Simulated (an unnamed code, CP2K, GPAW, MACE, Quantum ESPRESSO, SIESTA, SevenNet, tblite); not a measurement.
**Random rock-salt alloy of CaS and PbS (64 atoms): other programs against plane waves**

Aim: forces, pressure and gap of random rock-salt alloy of CaS and PbS (64 atoms) at one geometry, from other programs and methods, against plane-wave PBE.

Results are calculated, not measured.

## Step 1: The structure

The cell holds 64 atoms (24 Ca, 32 S and 8 Pb), with edges of 11.50, 11.50 and 11.50 Å. Recipe: rock-salt CaS, 2 x 2 x 2 conventional cells, 8 of 32 Ca sites given to Pb at random (x = 0.250), lattice by Vegard's rule (a = 5.752 Å); not relaxed, displaced by a Gaussian of 0.02 Å. Then every atom was moved at random, 0.02 Å r.m.s. a Cartesian component. The density is 3.98 g/cm³.

## Step 2: The reference input

Quantum ESPRESSO 7.5: Kohn-Sham DFT, PBE, SSSP efficiency 1.3.0 pseudopotentials, plane waves. Its input, pw.in:

```
&control
  calculation = 'scf'
  pseudo_dir = './pseudo'
  outdir = './tmp'
  disk_io = 'none'
  tprnfor = .true.
  tstress = .true.
/
&system
  ibrav = 0
  nat = 64
  ntyp = 3
  ecutwfc = 45
  ecutrho = 360
  nosym = .true.
  occupations = 'smearing'
  smearing = 'fd'
  degauss = 0.003675
/
&electrons
  conv_thr = 3.2e-07
  electron_maxstep = 100
  mixing_beta = 0.2
  mixing_mode = 'local-TF'
  diagonalization = 'david'
/
ATOMIC_SPECIES
Ca 40.078 Ca.upf
S 32.060 S.upf
Pb 207.200 Pb.upf
CELL_PARAMETERS angstrom
11.50300 0.00000 0.00000
0.00000 11.50300 0.00000
0.00000 0.00000 11.50300
ATOMIC_POSITIONS crystal
Ca 0.00158 0.00806 0.00216
S 0.25291 0.00489 0.00109
Pb 0.99820 0.25331 0.24927
S 0.25199 0.25106 0.25080
[... 58 atom lines left out ...]
Ca 0.75174 0.75396 0.50093
S 0.49939 0.74707 0.50079
K_POINTS gamma
```

```console
$ OMP_NUM_THREADS=1 mpirun -np 4 pw.x -in pw.in > output.txt
```

Wall time 5.4 min (4 MPI ranks of Arm Neoverse V2, shared host); peak memory 3.5 GiB.

It converged with an r.m.s. force component of 0.30 eV/Å and a pressure of 2.1 GPa.

Its highest filled and lowest empty levels lie 1.90 eV apart on its k-points.

## Step 3: The other programs

- CP2K 2026.2: Gaussian basis with GTH pseudopotentials and a plane-wave density; labels give functional, basis (MOLOPT sets; SR short-range, UZH the newer set with its own potentials), grid cutoff/relative cutoff and solver (OT: orbital transformation; TRS4, TC2, SIGN: linear-scaling purification with its sparsity filter), or its built-in tight binding.
- GPAW 26.7.0: PAW with atomic orbitals (LCAO), plane waves or a real-space grid of spacing h.
- MACE: machine-learned potential, published weights.
- Quantum ESPRESSO 7.5: plane waves; labels (QE) give functional, pseudopotential set and cutoffs of waves/density.
- SIESTA 5.4.2: numerical atomic orbitals, whose automatically made sets are far from complete, with PseudoDojo norm-conserving potentials that we converted to its format (checked against plane waves on the same files for H, C, O, Si, Ge and Ca alone); labels give functional, basis size, energy shift and mesh cutoff.
- SevenNet: machine-learned potential, published weights.
- tblite 0.8.0: extended tight binding, driven from Python.

All use the same cell and atoms, and the electronic-structure runs the same k-mesh.

## Step 4: Side by side

Differences are against the reference: forces as r.m.s. over components, share as that over the reference's r.m.s. force, slope as the fitted ratio of a run's forces to the reference's.

```tsv
run	Δ force, r.m.s. (meV/Å)	share (%)	slope	Δ pressure (GPa)	Δ gap (eV)	cores	CPU time	memory (GiB)
reference	-	-	-	-	-	4	22 min	3.5
CP2K GFN1-xTB, diagonalisation	832	279	3.109	-115	-	1	-	-
CP2K LDA, DZVP-MOLOPT-SR, 600/50 Ry, diagonalisation	69.5	23.3	0.804	-4.32	-0.0502	2	-	-
CP2K PBE+D3(BJ), DZVP-MOLOPT-SR, 600/50 Ry, diagonalisation	16.4	5.51	0.992	-1.77	0.0682	2	-	-
CP2K PBE, DZVP-MOLOPT-SR, 210/50 Ry, diagonalisation (coarse)	15.9	5.32	0.990	0.543	0.0682	2	-	-
CP2K PBE, DZVP-MOLOPT-SR, 600/20 Ry, diagonalisation (coarse)	18.0	6.03	0.970	0.505	0.0686	2	-	-
CP2K PBE, DZVP-MOLOPT-SR, 600/50 Ry, diagonalisation	16.2	5.42	0.992	0.545	0.0682	2	-	-
CP2K PBE, DZVP-MOLOPT-SR, 840/50 Ry, diagonalisation	16.2	5.42	0.992	0.545	0.0682	4	-	-
CP2K PBE, SZV-MOLOPT-SR, 600/50 Ry, diagonalisation (coarse)	397	133	0.172	3.08	-1.08	1	-	-
CP2K PBE, TZV2P-MOLOPT (SR for Ca, Pb), 600/50 Ry, diagonalisation	13.3	4.47	0.986	0.273	0.0988	4	-	-
CP2K PBE, TZVP-UZH, 600/50 Ry, diagonalisation	16.7	5.59	1.051	0.595	0.0689	4	-	-
CP2K PBEsol, PBE potentials, DZVP-MOLOPT-SR, 600/50 Ry, diagonalisation	11.5	3.86	1.003	-1.25	-0.0379	2	-	-
GPAW PBE, LCAO dzp, h 0.2 Å	27.3	9.15	1.048	-	0.0106	1	-	-
GPAW PBE, LCAO dzp, h 0.2 Å, other mixer settings	27.1	9.10	1.050	-	0.0106	1	-	-
GPAW PBE, LCAO dzp, h 0.28 Å (coarse)	35.9	12.0	1.034	-	0.0124	1	-	-
GPAW PBE, LCAO szp(dzp), h 0.2 Å (coarse)	30.6	10.3	1.069	-	0.227	1	-	-
GPAW revPBE, LCAO dzp, h 0.2 Å	30.0	10.1	1.060	-	0.0647	1	-	-
MACE MP-0b2 small potential	57.9	19.4	0.864	-0.158	-	1	-	-
MACE MP-0b3 medium potential	43.4	14.6	0.917	-0.380	-	1	-	-
QE PBE, sssp-1.3.0-efficiency, 45/360 Ry, rmm-davidson	0.3	0.101	1.000	0.0057	0	4	19 min	3.6
SIESTA PBE, DZ, shift 0.01 Ry, mesh 300 Ry (coarse)	158	53.1	1.339	0.614	0.538	1	-	-
SIESTA PBE, DZP, shift 0.01 Ry, mesh 150 Ry (coarse)	124	41.6	0.932	3.92	0.214	1	-	-
SIESTA PBE, DZP, shift 0.01 Ry, mesh 300 Ry	124	41.6	0.932	3.92	0.215	1	-	-
SIESTA PBE, SZ, shift 0.01 Ry, mesh 300 Ry (coarse)	193	64.7	1.455	0.842	0.138	1	-	-
SIESTA PBE, SZP, shift 0.01 Ry, mesh 300 Ry (coarse)	129	43.2	0.941	4.62	0.234	1	-	-
SevenNet l3i5 potential	48.2	16.2	1.044	0.221	-	1	-	-
tblite IPEA1-xTB	149	49.9	0.693	-10.3	-	1	-	-
```

Rows marked coarse were listed beforehand as settings not expected to be converged; some can still land near the reference.

Runs without a result: tblite GFN2-xTB (not converged).

CPU time is summed over cores on shared hosts, so it is rough.

## Step 5: What came out

Forces lie from 0.10 % (QE PBE, sssp-1.3.0-efficiency, 45/360 Ry, rmm-davidson) to 279 % (CP2K GFN1-xTB, diagonalisation) of the reference's r.m.s. force of 0.30 eV/Å away from it. Other PBE runs on plane waves or a grid: QE PBE, sssp-1.3.0-efficiency, 45/360 Ry, rmm-davidson 0.10 % of the r.m.s. force; the reference has errors of its own, so differences under a few per cent don't tell which side is nearer the exact PBE result. The PBE runs in local orbitals, coarse settings apart, differ by 4.5 % (CP2K PBE, TZV2P-MOLOPT (SR for Ca, Pb), 600/50 Ry, diagonalisation) to 42 % (SIESTA PBE, DZP, shift 0.01 Ry, mesh 300 Ry); basis, grid and potentials can all enter. Tight binding differs by 50 % (tblite IPEA1-xTB) to 279 % (CP2K GFN1-xTB, diagonalisation); it is another model, with fitted parameters of its own, and the xTB methods hold dispersion.

Machine-learned potentials differ by 15 % (MACE MP-0b3 medium potential) to 19 % (MACE MP-0b2 small potential); they were trained on other programs' data. Rows with another functional or a dispersion term differ by 3.9 % (CP2K PBEsol, PBE potentials, DZVP-MOLOPT-SR, 600/50 Ry, diagonalisation) to 23 % (CP2K LDA, DZVP-MOLOPT-SR, 600/50 Ry, diagonalisation), which mixes the change of model with differences of basis and potentials, some of them made for another functional. IPEA1-xTB was fitted to ionisation energies and electron affinities, not to forces or charges. Runs with settings chosen to be coarse differ by 5.3 % (CP2K PBE, DZVP-MOLOPT-SR, 210/50 Ry, diagonalisation) to 133 % (CP2K PBE, SZV-MOLOPT-SR, 600/50 Ry, diagonalisation), their programs' other errors included. From CP2K PBE, DZVP-MOLOPT-SR, 210/50 Ry, diagonalisation to the finer CP2K PBE, DZVP-MOLOPT-SR, 840/50 Ry, diagonalisation the share goes from 5.32 to 5.42 %, so the grid isn't what parts these runs from the reference. From GPAW PBE, LCAO dzp, h 0.28 Å to the finer GPAW PBE, LCAO dzp, h 0.2 Å, other mixer settings the share falls from 12 to 9.1 %. Pressures at PBE, coarse settings apart, lie +0.01 to +3.92 GPa from the reference's. Gaps at PBE, coarse settings apart, lie +0.00 to +0.21 eV from the reference's, on k-points that hold the band edges only if these fold onto them. A pressure off by over 25 GPa (CP2K GFN1-xTB, diagonalisation) is no usable stress for this cell.

Caveats: Periodic xTB results under one method name differ between programs and library versions. The potentials hold different valence shells: 544 electrons in the reference, 464 in CP2K with TZVP-UZH; this bears on differences. The reference's pressure holds the uncorrected Pulay stress of its 45 Ry basis, so small pressure differences may be the reference's own error. Machine-learned potentials mimic data converged in k, so the reference's own k-point error enters their differences. The host structure and its lattice constant were typed by rule, without a check against the phase diagram. The electronic-structure runs sample only Γ, in a cell whose shortest periodic width is 12 Å. Spin–orbit coupling is left out, which matters for the levels of the heavy elements. The reference's pressure of 2.1 GPa reflects the volume that the recipe set, positions that aren't this level's minimum and the coarse k-sampling. Where levels are smeared, the DFT runs use Fermi–Dirac occupations at 580 K (0.05 eV), and energies are free energies. The atoms were displaced at random, and shares hang on the size of the forces that this gives. The reference's cutoffs and mesh weren't converged further here.

[Logs are printed without paths, hosts, clocks, repeated set-up lines and the standing remarks that a program may print on its own settings, such as how far it seeks lower states.]

[Hosts, paths, dates, database ids (printed as entryN), source tags and the programs' standing remarks are cut or masked in the printed files.]

[Cells were taken only where this reference lay near another plane-wave run.]
